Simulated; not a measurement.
# Magnetic state of 1 ML Fe on W(001), 2 substrate layers from several starts

A self-consistent run ends on one state, which hangs on the start. Several orders of 1 ML Fe on W(001), 2 substrate layers are therefore started and their energies compared.

Calculated with an electronic-structure code; LDA; plane-wave spin-polarised DFT, collinear, PAW, relaxation of atoms; PAW set soft_1.

### Step 1. Set-up

The cell holds 3 atoms: 2 W and 1 Fe. Its edges and angles: a = 3.165 Å, b = 3.165 Å, c = 16.965 Å, α = 90.0°, β = 90.0°, γ = 90.0°. pseudomorphic film on a typed substrate lattice, hard-sphere layer spacings, unrelaxed, 14 A of vacuum. Vacuum lies along c.

### Step 2. Coarse relaxation

The free atoms are relaxed at fixed cell.

The input, input.yaml:

```yaml
crystal:
  lattice:
    - [3.16469, 0.0, 0.0]
    - [0.0, 3.16469, 0.0]
    - [0.0, 0.0, 16.964776]
  atoms:
    - { symbol: W, position: [0.0, 0.0, 0.41262] }
    - { symbol: W, position: [0.5, 0.5, 0.505892] }
    - { symbol: Fe, position: [0.0, 0.0, 0.58738], spin: 2.8 }
magnetization:
  spin_polarized: true
kpoints:
  mp_grid: { grid: [10, 10, 1] }
hamiltonian:
  xc: lda
  pseudopotentials: { kind: paw, paw: { folder: soft_1 }, xc_functional: pbe }
scf:
  occupations: { method: fermi_dirac, width: 0.05 }
  lower_state_search: "off"
relax:
  adjacent_minimum: "off"
  f_tol: 0.05
  max_steps: 40
```

Run with:

```bash
> dft run input.yaml --threads 4 --pin off --max-ram 8192MiB --backend cpu --events-out ev --progress --plain --runs-dir out
```

Numbers of over 12 decimals in the logs are rounded to 6 here.

What it wrote:

```text
Engine: dft, x86_64-unknown-linux-gnu
Pseudopotentials: kind: paw
Pseudopotential: W, paw, valence charge 14, recommended cutoff 420 eV (normal), soft_1/W.paw
Pseudopotential: Fe, paw, valence charge 16, recommended cutoff 420 eV (normal), soft_1/Fe.paw
Functional definition: SPW92
  exchange = slater_x
  correlation = pw_c
Crystal: 3 atoms, lattice volume = 169.907 Å³
Basis set: ecut = 420 eV, 3337 PW (Γ)
Bands: 29, of which v1, the nominal top of the filled ones, is band 22 counted from 1 (21 counted from 0)
Symmetry: 8 space group operations
Space group: P4mm (ITA 99), of the structure as read, at distance tolerance 5.5e-5 Å
Magnetic group: BNS 99.163 (UNI 823), of the structure as read, at distance tolerance 5.5e-5 Å
k-points: 21 of 100
Non-local potential: W, projectors of the file, l = 0: 3, l = 1: 2, l = 2: 2, l = 3: 1
Non-local potential: Fe, projectors of the file, l = 0: 3, l = 1: 2, l = 2: 3, l = 3: 1
PAW form: soft (Blöchl's): semilocal exchange-correlation on the pseudo side does not see the compensation charge
PAW frozen core: W, regenerated for the run's functional, and the local potential with it (the file was generated under x = pbe(κ = 0.804, μ = 0.219515), c = pbe(β = 0.066725))
PAW frozen core: Fe, regenerated for the run's functional, and the local potential with it (the file was generated under x = pbe(κ = 0.804, μ = 0.219515), c = pbe(β = 0.066725))
PAW one-centre angular grid: W, 590 points (default); XC on 64 Gauss nodes
PAW one-centre angular grid: Fe, 590 points (default); XC on 64 Gauss nodes
Initial density: superposition of atomic densities (neutral atoms: chi_scale 0, normalization atom)
Starting moments: Σ|m| = 2.8 μB on 1 of 3 sites
Initial wavefunctions: pseudopotential atomic-orbital guess
Functional: x = slater, c = lda
SCF iter   1: F=—  HF=-24678.670394 eV  |F-HF|=—  |Δ(HF+E_count)|=         —  Δρ=6.64e-2 (↑2.55e-2 ↓6.64e-2)  dr2=4.86e1  dr2_m=1.05e0  M=2.163 μB ∫|m|=2.264 μB  β_m=0.30  ethr=3.10e-3  ⟨swp⟩=8.2  Hψ=6127  notcnv=0
preconditioner: auto → LDOS  [metal: Δε(μ)=0.015 eV  Ē_g=4.826 eV  σ=0.050 eV  W_gap=0.08  n_scr=30 (ndim 8)  ℏωp=12.7 eV  f_vac=0.594  D(μ)=5.71/eV (n_scr^D=40)]
spin=Collinear: LDOS preconditioning applied to the charge; magnetization (m = ρ↑ − ρ↓) channel mixes plain (no charge-response kernel on spin).
SCF iter   2: F=—  HF=-24676.609393 eV  |F-HF|=—  |Δ(HF+E_count)|=    2.06e0  Δρ=4.10e-2 (↑1.56e-2 ↓4.10e-2)  dr2=1.90e1  dr2_m=4.01e-1  M=2.089 μB ∫|m|=2.253 μB  β_m=0.30  ethr=3.10e-3  ⟨swp⟩=3.0  Hψ=2411  notcnv=0  defer=13
SCF iter   3: F=—  HF=-24675.736922 eV  |F-HF|=—  |Δ(HF+E_count)|=   8.72e-1  Δρ=8.53e-3 (↑8.53e-3 ↓6.94e-3)  dr2=6.13e-1  dr2_m=3.47e-2  M=2.369 μB ∫|m|=2.680 μB  β_m=1.00  ethr=3.10e-3  ⟨swp⟩=3.7  Hψ=2495  notcnv=0  defer=13
SCF iter   4: F=—  HF=-24675.731413 eV  |F-HF|=—  |Δ(HF+E_count)|=   5.51e-3  Δρ=7.13e-3 (↑4.98e-3 ↓7.13e-3)  dr2=7.14e-1  dr2_m=4.82e-3  M=2.367 μB ∫|m|=2.748 μB  β_m=0.30  ethr=1.39e-3  ⟨swp⟩=2.6  Hψ=2149  notcnv=0  defer=11
SCF iter   5: F=—  HF=-24675.705123 eV  |F-HF|=—  |Δ(HF+E_count)|=   2.63e-2  Δρ=4.23e-3 (↑3.12e-3 ↓4.23e-3)  dr2=4.19e-2  dr2_m=1.86e-2  M=2.500 μB ∫|m|=2.920 μB  β_m=1.00  ethr=1.39e-3  ⟨swp⟩=2.0  Hψ=1426  notcnv=0  defer=11
SCF iter   6: F=—  HF=-24675.705074 eV  |F-HF|=—  |Δ(HF+E_count)|=   4.95e-5  Δρ=3.29e-3 (↑1.15e-3 ↓3.29e-3)  dr2=7.57e-2  dr2_m=4.34e-3  M=2.592 μB ∫|m|=3.046 μB  β_m=1.00  ethr=9.53e-5  ⟨swp⟩=2.1  Hψ=1746  notcnv=0  defer=12
SCF iter   7: F=—  HF=-24675.706275 eV  |F-HF|=—  |Δ(HF+E_count)|=   1.20e-3  Δρ=7.85e-4 (↑7.85e-4 ↓5.88e-4)  dr2=6.57e-3  dr2_m=2.89e-4  M=2.618 μB ∫|m|=3.082 μB  β_m=0.30  ethr=9.53e-5  ⟨swp⟩=1.1  Hψ=1225  notcnv=0  defer=12
Mixer restart at iter 7: flushing history
[...]
iter 14 did not close the SCF: its close was put off for the exchange–correlation potential of the local minority spin (scf_convergence_deferred on its scf_iter line)
SCF iter  14: F=-24675.716267 eV  HF=-24675.716282 eV  |F-HF|=1.46e-5  |Δ(HF+E_count)|=   2.25e-5  Δρ=5.66e-5 (↑4.79e-5 ↓5.66e-5)  dr2=1.58e-5  dr2_m=1.52e-6  M=2.747 μB ∫|m|=3.244 μB  β_m=0.86  ethr=1.12e-7  ⟨swp⟩=4.0  Hψ=3590  notcnv=0
iter 15 did not close the SCF: its close was put off for an unfilled level that stood over its bar (scf_convergence_deferred on its scf_iter line)
SCF iter  15: F=-24675.716281 eV  HF=-24675.716285 eV  |F-HF|=3.59e-6  |Δ(HF+E_count)|=   3.41e-6  Δρ=2.81e-5 (↑1.45e-5 ↓2.81e-5)  dr2=3.96e-6  dr2_m=3.84e-7  M=2.753 μB ∫|m|=3.252 μB  β_m=0.78  ethr=3.60e-8  ⟨swp⟩=2.0  Hψ=3733  notcnv=0
iter 16 did not close the SCF: its close was put off for an unfilled level that stood over its bar (scf_convergence_deferred on its scf_iter line)
SCF iter  16: F=-24675.716285 eV  HF=-24675.716285 eV  |F-HF|=6.09e-7  |Δ(HF+E_count)|=   1.71e-7  Δρ=1.29e-5 (↑5.20e-6 ↓1.29e-5)  dr2=6.56e-7  dr2_m=6.45e-8  M=2.755 μB ∫|m|=3.253 μB  β_m=0.81  ethr=8.99e-9  ⟨swp⟩=1.0  Hψ=2612  notcnv=0
iter 17 did not close the SCF: its close was put off for an unfilled level that stood over its bar (scf_convergence_deferred on its scf_iter line)
SCF iter  17: F=-24675.716285 eV  HF=-24675.716285 eV  |F-HF|=1.11e-7  |Δ(HF+E_count)|=   3.16e-8  Δρ=4.44e-6 (↑1.45e-6 ↓4.44e-6)  dr2=1.18e-7  dr2_m=5.20e-9  M=2.755 μB ∫|m|=3.254 μB  β_m=0.84  ethr=1.49e-9  ⟨swp⟩=1.0  Hψ=2633  notcnv=0
SCF iter  18: F=-24675.716285 eV  HF=-24675.716285 eV  |F-HF|=4.18e-9  |Δ(HF+E_count)|=  6.18e-11  Δρ=1.02e-6 (↑3.09e-7 ↓1.02e-6)  dr2=4.94e-9  dr2_m=2.89e-10  M=2.755 μB ∫|m|=3.254 μB  ethr=2.68e-10  ⟨swp⟩=1.0  Hψ=2782  notcnv=0
SCF 1 converged in 18 iterations: F = -24675.716285 eV  dr2 = 4.94e-9
[...]
relax step   1: F+E_penalty+E_count = -24675.71628527 eV  Δ(F+E_penalty+E_count) = +0.000e0 eV  max|allowed force component| = 2.779e0 eV/Å  Δτ_max = 0.0000 Å  (18 SCF iters, dr2 threshold 6.25e-5 eV, accepted)
[...]
relax step   2: F+E_penalty+E_count = -24676.26135107 eV  Δ(F+E_penalty+E_count) = -5.451e-1 eV  max|allowed force component| = 9.356e-1 eV/Å  Δτ_max = 0.1958 Å  (8 SCF iters, dr2 threshold 1.00e-4 eV, accepted)
[...]
relax step   4: F+E_penalty+E_count = -24676.35107880 eV  Δ(F+E_penalty+E_count) = -1.048e-2 eV  max|allowed force component| = 7.602e-2 eV/Å  Δτ_max = 0.0296 Å  (6 SCF iters, dr2 threshold 1.42e-5 eV, accepted)
[...]
relax step   5: F+E_penalty+E_count = -24676.35140337 eV  Δ(F+E_penalty+E_count) = -3.246e-4 eV  max|allowed force component| = 3.995e-2 eV/Å  Δτ_max = 0.0112 Å  (9 SCF iters, accepted)
SCF converged after 9 iterations
Magnetization: 2.3679 μB (23.1840 up, 20.8160 down)
Absolute magnetization: 2.6021 μB (∫|ρ↑−ρ↓|, with the PAW one-centre terms)
Spin contamination: 0.1403 ħ² per cell (⟨S²⟩ above its minimum at these occupations)
Per-site moments (μB) at R_I (Å): [(0.212405, 1.011426), (-0.042619, 1.034019), (1.934202, 1.011426)]
Free energy (F): -24676.351403 eV
Harris-Foulkes:  -24676.351403 eV  (|F-HF|=2.43e-9)
Internal energy: -24676.325806 eV  (E = F + TS)
E sigma→0 (E₀):  -24676.338604 eV
Entropy (-TS):   -0.025598 eV (-8.533 meV/atom)
Fermi energy:    2.067455 eV
--- Per-component energies (eV) ---
  E_band       = -1201.494886
  E_kinetic    = 1178.341137
  E_local      = -33567.047707  (includes V_loc(G=0)·N_el)
  E_nonlocal   = 260.318826
  E_hartree    = 16097.235086
  E_xc         = -638.434828
  E_vxc        = -600.652134  (∫ρ·V_xc dr)
  E_paw        = -17974.125003  (= ΣΔE_a)
  E_vpaw       = -666.922021  (= ΣTr[D̂ρ^β])
  E_aug_tail   = -0.000589  (compensation charges beyond the density's cutoff)
  E_ewald      = 9966.419237
  E_core_change = 0.968035  (= ΣΔE_core)
  E_smearing   = -0.025598  (= −TS)
  E_closure    = 0.000000  (closes the sum)
  Σ components = -24676.351403   (vs F -24676.351403, Δ=0.00e0)
--- Forces (eV/Å), atoms counted from 1 ---
  atom   1  W      0.00000000     0.00000000    -0.02212728
  atom   2  W     -0.00000000     0.00000000    -0.01780171
  atom   3  Fe     0.00000000     0.00000000     0.03996444
  max |Σ_I F_I| component: 3.54e-5 eV/Å
--- Relaxed structure (5 steps of the walk, 5 accepted, 0 SCFs on fresh bases) ---
  F+E_penalty+E_count = -24676.35140337 eV   max|allowed force component| = 3.995e-2 eV/Å
  atoms:
    - { symbol: W, position: [0, 0.0, 0.427805] }
    - { symbol: W, position: [0.5, 0.5, 0.505751] }
    - { symbol: Fe, position: [0, 0.0, 0.572336] }
```

Wall time 14 s (4 threads of AMD EPYC 9R45, shared host); peak memory 0.6 GiB.

Relaxation path:

```csv
step,energy less that of the first step (eV),largest force component (eV/Å)
1,0.0000,2.7788
2,-0.5451,0.9356
3,-0.6243,0.3542
4,-0.6348,0.0760
5,-0.6351,0.0400
```

Forces are held to the 8 operations that the run works with; a distortion that breaks them can't arise in this run.

The atoms that moved most (Å):

```csv
atom,dx,dy,dz,length
W1,0.000,0.000,0.258,0.258
Fe3,0.000,0.000,-0.255,0.255
```

Final coordinates:

```xyz
3
Lattice="3.1647 0.0000 0.0000 0.0000 3.1647 0.0000 0.0000 0.0000 16.9648" Properties=species:S:1:pos:R:3
W     0.0000    0.0000    7.2576
W     1.5823    1.5823    8.5800
Fe    0.0000    0.0000    9.7096
```

The relaxation ends 212 meV an atom lower, with a largest force component of 0.040 eV/Å.

### Step 3. Relaxing the structure

Starting from the last geometry, the atoms are relaxed further.

input.yaml, the sections that differ from step 2:

```yaml
crystal:
  lattice:
    - [3.16469, 0.0, 0.0]
    - [0.0, 3.16469, 0.0]
    - [0.0, 0.0, 16.964776]
  atoms:
    - { symbol: W, position: [0.0, 0.0, 0.42780459] }
    - { symbol: W, position: [0.5, 0.5, 0.50575144] }
    - { symbol: Fe, position: [0.0, 0.0, 0.57233596], spin: 2.8 }
kpoints:
  mp_grid: { grid: [14, 14, 1] }
relax:
  adjacent_minimum: "off"
  f_tol: 0.01
  max_steps: 60
# magnetization, hamiltonian, scf: as in step 2
```

What it wrote:

```text
[...]
Crystal: 3 atoms, lattice volume = 169.907 Å³
Basis set: ecut = 420 eV, 3337 PW (Γ)
Bands: 29, of which v1, the nominal top of the filled ones, is band 22 counted from 1 (21 counted from 0)
Symmetry: 8 space group operations
[...]
k-points: 36 of 196
[...]
Starting moments: Σ|m| = 2.8 μB on 1 of 3 sites
[...]
SCF iter   1: F=—  HF=-24679.793085 eV  |F-HF|=—  |Δ(HF+E_count)|=         —  Δρ=6.04e-2 (↑2.30e-2 ↓6.04e-2)  dr2=3.35e1  dr2_m=1.04e0  M=2.161 μB ∫|m|=2.269 μB  β_m=0.30  ethr=3.10e-3  ⟨swp⟩=9.1  Hψ=11924  notcnv=0
[...]
SCF iter  16: F=-24676.352232 eV  HF=-24676.352232 eV  |F-HF|=6.62e-10  |Δ(HF+E_count)|=   1.89e-9  Δρ=3.09e-7 (↑2.22e-7 ↓3.09e-7)  dr2=7.00e-10  dr2_m=1.82e-11  M=2.375 μB ∫|m|=2.615 μB  ethr=3.12e-11  ⟨swp⟩=1.0  Hψ=4538  notcnv=0
SCF 1 converged in 16 iterations: F = -24676.352232 eV  dr2 = 7.00e-10
[...]
relax step   1: F+E_penalty+E_count = -24676.35223239 eV  Δ(F+E_penalty+E_count) = +0.000e0 eV  max|allowed force component| = 2.080e-2 eV/Å  Δτ_max = 0.0000 Å  (16 SCF iters, dr2 threshold 2.50e-6 eV, accepted)
[...]
SCF 2 converged in 6 iterations: F = -24676.352256 eV  dr2 = 1.94e-8
relax step   2: F+E_penalty+E_count = -24676.35225557 eV  Δ(F+E_penalty+E_count) = -2.318e-5 eV  max|allowed force component| = 9.702e-3 eV/Å  Δτ_max = 0.0012 Å  (6 SCF iters, accepted)
SCF converged after 6 iterations
Magnetization: 2.3793 μB (23.1897 up, 20.8103 down)
Absolute magnetization: 2.6219 μB (∫|ρ↑−ρ↓|, with the PAW one-centre terms)
[...]
Per-site moments (μB) at R_I (Å): [(0.213086, 1.011682), (-0.044868, 1.034410), (1.949592, 1.011682)]
Free energy (F): -24676.352256 eV
[...]
Internal energy: -24676.327855 eV  (E = F + TS)
E sigma→0 (E₀):  -24676.340055 eV
Entropy (-TS):   -0.024401 eV (-8.134 meV/atom)
Fermi energy:    2.070329 eV
[...]
--- Forces (eV/Å), atoms counted from 1 ---
  atom   1  W      0.00000000     0.00000000    -0.00965933
  atom   2  W      0.00000000     0.00000000     0.00084214
  atom   3  Fe     0.00000000     0.00000000     0.00894656
  max |Σ_I F_I| component: 1.29e-4 eV/Å
--- Relaxed structure (2 steps of the walk, 2 accepted, 0 SCFs on fresh bases) ---
  F+E_penalty+E_count = -24676.35225557 eV   max|allowed force component| = 9.702e-3 eV/Å
  atoms:
    - { symbol: W, position: [0, 0.0, 0.427822] }
    - { symbol: W, position: [0.5, 0.5, 0.505681] }
    - { symbol: Fe, position: [0, 0.0, 0.572389] }
```

Run time: 7.8 s. Hardware: 4 threads; peak memory 0.67 GiB.

Hardly anything moved in the relaxation; the energy changed by under 0.2 meV an atom.

### Step 4. Start 1: ferro +

The density is converged from the given moments; the state reached depends on that start.

All moments start parallel, the simplest order.

input.yaml, the sections that differ from step 3:

```yaml
crystal:
  lattice:
    - [3.16469, 0.0, 0.0]
    - [0.0, 3.16469, 0.0]
    - [0.0, 0.0, 16.964776]
  atoms:
    - { symbol: W, position: [0.0, 0.0, 0.42782153] }
    - { symbol: W, position: [0.5, 0.5, 0.50568107] }
    - { symbol: Fe, position: [0.0, 0.0, 0.57238939], spin: 2.8 }
checkpoint:
  write: ground.run
  compress: false
  write_wavefunctions: false
  write_every: 100000
# magnetization, kpoints, hamiltonian, scf: as in step 3
# relax: removed
```

What it wrote:

```text
[...]
Crystal: 3 atoms, lattice volume = 169.907 Å³
Basis set: ecut = 420 eV, 3337 PW (Γ)
Bands: 29, of which v1, the nominal top of the filled ones, is band 22 counted from 1 (21 counted from 0)
Symmetry: 8 space group operations
[...]
k-points: 36 of 196
[...]
Starting moments: Σ|m| = 2.8 μB on 1 of 3 sites
[...]
SCF iter   1: F=—  HF=-24679.787201 eV  |F-HF|=—  |Δ(HF+E_count)|=         —  Δρ=6.02e-2 (↑2.30e-2 ↓6.02e-2)  dr2=3.33e1  dr2_m=1.03e0  M=2.164 μB ∫|m|=2.271 μB  β_m=0.30  ethr=3.10e-3  ⟨swp⟩=9.2  Hψ=11925  notcnv=0
[...]
SCF iter  22: F=-24676.352256 eV  HF=-24676.352256 eV  |F-HF|=7.28e-12  |Δ(HF+E_count)|=  2.26e-10  Δρ=4.03e-8 (↑3.09e-8 ↓4.03e-8)  dr2=3.47e-11  dr2_m=1.30e-12  M=2.379 μB ∫|m|=2.620 μB  ethr=1.00e-12  ⟨swp⟩=1.0  Hψ=4487  notcnv=0
SCF 1 converged in 22 iterations: F = -24676.352256 eV  dr2 = 3.47e-11
[...]
SCF converged after 22 iterations
an eigenvalue changed by more than its tolerance at an iteration that met the thresholds in force, so the SCF went on 6 times, its first undamped step at iteration 16: the last check found none over its tolerance
Magnetization: 2.3793 μB (23.1897 up, 20.8103 down)
Absolute magnetization: 2.6219 μB (∫|ρ↑−ρ↓|, with the PAW one-centre terms)
[...]
Per-site moments (μB) at R_I (Å): [(0.213075, 1.011682), (-0.044866, 1.034410), (1.949618, 1.011682)]
Free energy (F): -24676.352256 eV
[...]
Internal energy: -24676.327855 eV  (E = F + TS)
E sigma→0 (E₀):  -24676.340055 eV
Entropy (-TS):   -0.024401 eV (-8.134 meV/atom)
Fermi energy:    2.070298 eV
[...]
```

The job ended after 8.1 s (4 threads; peak memory 0.65 GiB; 28 s of CPU time).

The column dr2 measures how far the density is from self-consistency, as an energy; F and HF (Harris–Foulkes) agree once it is small.

Site moment by atom:

```csv
atom,site moment (μB)
W1,0.21
W2,-0.04
Fe3,1.95
```

The run ends ferromagnetic, with moments up to 1.95 μB.

(Part 1 of 2 ends here.)

[Logs and program files are shortened in this print: banners, set-up blocks, solver, clock and traceback lines can be left out without a mark of their own.]

[Logs are printed without paths, hosts, clocks, repeated set-up lines and the standing remarks that a program may print on its own settings, such as how far it seeks lower states.]

[Hosts, paths, dates, database ids (printed as entryN), source tags and the programs' standing remarks are cut or masked in the printed files.]

[Where a cell is said to come from a database of computed structures, the database is the Materials Project.]
